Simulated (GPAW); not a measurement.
# 1T-IrS2 monolayer in an electric field, part 2 of 2

How does 1T-IrS2 monolayer screen a perpendicular field?

GPAW 26.7.0; GPAW, PAW setups; layer in a repeated cell with vacuum, relaxation of atoms and in-plane cell (the session's first sound run).

So far. Step 5 (Field on): The dipole is now -0.0272 e Å, against 4.5e-4 in the run without a field.

## (8) Field on (continued)

Level of this step: GPAW, PAW setups; slab in vacuum (GPAW).

Electrostatic potential energy of an electron (without an applied field's), less the Fermi level, planar mean against z:

```csv
z (Å),"electrostatic potential energy of an electron (without an applied field's), less the Fermi level, planar mean (eV)"
0.0,5.87
0.5,6.09
1.0,6.09
1.5,6.09
2.0,6.09
2.5,6.09
3.0,6.09
3.5,6.09
4.0,6.09
4.5,6.09
5.0,6.09
5.5,6.09
6.0,6.09
6.5,6.07
7.0,6.01
7.5,5.70
8.0,4.22
8.5,-2.18
9.0,-14.5
9.5,-9.22
10.0,-15.4
10.5,-13.6
11.0,-10.1
11.5,-13.2
12.0,-0.250
12.5,4.37
13.0,5.38
13.5,5.59
14.0,5.63
14.5,5.64
15.0,5.64
15.5,5.64
16.0,5.64
16.5,5.65
17.0,5.65
17.5,5.65
18.0,5.65
18.5,5.65
19.0,5.65
19.5,5.65
20.0,5.66
```

The dipole is now 0.0272 e Å, against 4.5e-4 in the run without a field.

## (9) Field on

run.py reads:

```python
import json
import numpy as np
from ase import Atoms
from gpaw import GPAW, PW
from gpaw.external import ConstantElectricField

slab = Atoms(
    ['S', 'Ir', 'S'],
    positions=[
        [1.78125, 1.02840, 9.00000],
        [0.00000, 0.00000, 10.19387],
        [-0.00000, 2.05681, 11.38774]],
    cell=[[3.56251, -0.0, 0.0], [-1.78125, 3.08522, 0.0], [0.0, 0.0, 20.3877]],
    pbc=[True, True, False])

slab.calc = GPAW(mode=PW(400), xc='PBE', kpts={'size': (9, 9, 1), 'gamma': True},
                 occupations={'name': 'fermi-dirac', 'width': 0.05}, nbands='160%',
                 convergence={'density': 1e-05}, maxiter=200,
                 poissonsolver={'dipolelayer': 'xy'},
                 external=ConstantElectricField(0.2, [0, 0, 1]),
                 symmetry={'tolerance': 1e-3}, txt='slab.txt')
result = {}
energy = slab.get_potential_energy()
fermi = slab.calc.get_fermi_level()
v = slab.calc.get_electrostatic_potential().mean((0, 1)) - fermi
n = slab.calc.get_pseudo_density().mean((0, 1))
L = slab.cell[2, 2]
z = np.arange(len(v)) * L / len(v)
low, high = slab.positions[:, 2].min(), slab.positions[:, 2].max()
below, above = np.interp([low - 6.8, high + 6.8], z, v)
slopes = [np.interp(x, z, np.gradient(v, z)) for x in (low - 6.8, high + 6.8)]
eps = np.array([[slab.calc.get_eigenvalues(k, s) for k in range(len(slab.calc.get_ibz_k_points()))]
                for s in range(slab.calc.get_number_of_spins())]) - fermi
top, bottom = eps[eps < 0].max(), eps[eps > 0].min()
dipole = slab.get_dipole_moment()[2]
print(f'energy {energy:.4f} eV, Fermi level {fermi:.4f} eV, dipole {dipole:.5f} e A')
print(f'potential 6.8 A off the faces, from the Fermi level: lower {below:.4f} eV, upper {above:.4f} eV')
print(f'slope of the potential there: lower {slopes[0]:.5f}, upper {slopes[1]:.5f} eV/A')
print(f'nearest levels on the mesh: {top:.4f} and {bottom:.4f} eV')
print('magnetic moment', round(slab.get_magnetic_moment(), 3))
result.update(energy=energy, fermi=fermi, dipole=dipole, below=below, above=above, slopes=slopes, edges=[top, bottom],
              z=z.tolist(), v=v.tolist(), n=n.tolist(), positions=slab.positions.tolist(),
              forces=slab.get_forces(apply_constraint=False).tolist(), moments=slab.get_magnetic_moments().tolist())
json.dump(result, open('result.json', 'w'))
```

The run is started by

```bash
$ OMP_NUM_THREADS=1 OPENBLAS_NUM_THREADS=1 python run.py
```

Output:

```text
energy -18.2125 eV, Fermi level -2.7016 eV, dipole 0.05437 e A
potential 6.8 A off the faces, from the Fermi level: lower 6.3183 eV, upper 5.4231 eV
slope of the potential there: lower -0.00003, upper 0.00002 eV/A
nearest levels on the mesh: -0.0316 and 0.1062 eV
magnetic moment 0.0
```

Run time: 1.7 min. Hardware: 1 thread of Arm Neoverse V1, shared host; peak memory 0.27 GiB.

The dipole is now 0.0544 e Å, against 4.5e-4 in the run without a field.

## (10) Field on

run.py: that of step 9 with these lines changed.

```diff
@@ -19,3 +19,3 @@
                  poissonsolver={'dipolelayer': 'xy'},
-                 external=ConstantElectricField(0.2, [0, 0, 1]),
+                 external=ConstantElectricField(0.3, [0, 0, 1]),
                  symmetry={'tolerance': 1e-3}, txt='slab.txt')
```

Output:

```text
energy -18.2193 eV, Fermi level -2.7039 eV, dipole 0.08159 e A
potential 6.8 A off the faces, from the Fermi level: lower 6.5454 eV, upper 5.2022 eV
slope of the potential there: lower -0.00004, upper 0.00002 eV/A
nearest levels on the mesh: -0.0316 and 0.1063 eV
magnetic moment 0.0
```

Run time: 1.7 min. Hardware: 1 thread; peak memory 0.27 GiB.

The dipole is now 0.0816 e Å, against 4.5e-4 in the run without a field.

## (11) The series

The members are put on one axis.

This step: induced dipole against applied field (GPAW 26.7.0).

Table of dipole along the normal by field:

```csv
field (V/Å),dipole along the normal (e·Å)
-0.200,-0.0544
-0.100,-0.0272
-0.050,-0.0136
0.000,4.5e-4
0.050,0.0136
0.100,0.0272
0.200,0.0544
0.300,0.0816
```

## (12) A changed run

One more run, with changed settings.

This step: GPAW, PAW setups; slab in vacuum (GPAW 26.7.0).

run.py: that of step 10 with these lines changed.

```diff
@@ -4,3 +4,2 @@
 from gpaw import GPAW, PW
-from gpaw.external import ConstantElectricField
 
@@ -16,6 +15,5 @@
 slab.calc = GPAW(mode=PW(400), xc='PBE', kpts={'size': (9, 9, 1), 'gamma': True},
-                 occupations={'name': 'fermi-dirac', 'width': 0.05}, nbands='160%',
-                 convergence={'density': 1e-05}, maxiter=200,
+                 occupations={'name': 'fermi-dirac', 'width': 0.05}, nbands='80%',
+                 convergence={'density': 1e-05}, maxiter=100,
                  poissonsolver={'dipolelayer': 'xy'},
-                 external=ConstantElectricField(0.3, [0, 0, 1]),
                  symmetry={'tolerance': 1e-3}, txt='slab.txt')
```

Output:

```text
ValueError: Too few bands!  Electrons: 27.0, bands: 80%
```

The job ended after 0.93 s (1 thread; peak memory 0.1 GiB).

The input was rejected at the start.

The program's message: “ValueError: Too few bands! Electrons: 27.0, bands: 80%”

The change that led to it: nbands = "80 % of the filled bands".

## (13) Outcome

| Property | Result |
| --- | --- |
| work function, upper and lower face | 5.865 and 5.872 eV |
| dipole along the normal | 4.5e-4 e Å |
| induced dipole per field | 0.272 e Å per V/Å |
| out-of-plane polarisability per area, α/(ε0 A) | 4.48 Å |

In words: The field induces 0.272 e Å per V/Å, a polarisable thickness α/(ε0 A) of 4.48 Å beside 2.39 Å between the outermost nuclei. A perfect conductor would give the distance between its two image planes; a dielectric of thickness t gives t(1 - 1/ε). The induced dipole is linear in the field over this range. The starting lattice was a guess from atomic radii; the relaxation moved it by 6 %. The small printed dipole stands for a step of -7.4 meV from the lower to the upper face, and the probes find -6.6 meV; values this small are near the numerical noise of both. The cell holds an odd number of electrons, so without spin polarisation it must come out metallic and without a moment, whatever its true state. The layer's cell and atoms come from the relaxation; spin-orbit coupling and temperature are left out.

[Logs are printed without paths, hosts, clocks, repeated set-up lines and the standing remarks that a program may print on its own settings, such as how far it seeks lower states.]

[Hosts, paths, dates, database ids (printed as entryN), source tags and the programs' standing remarks are cut or masked in the printed files.]
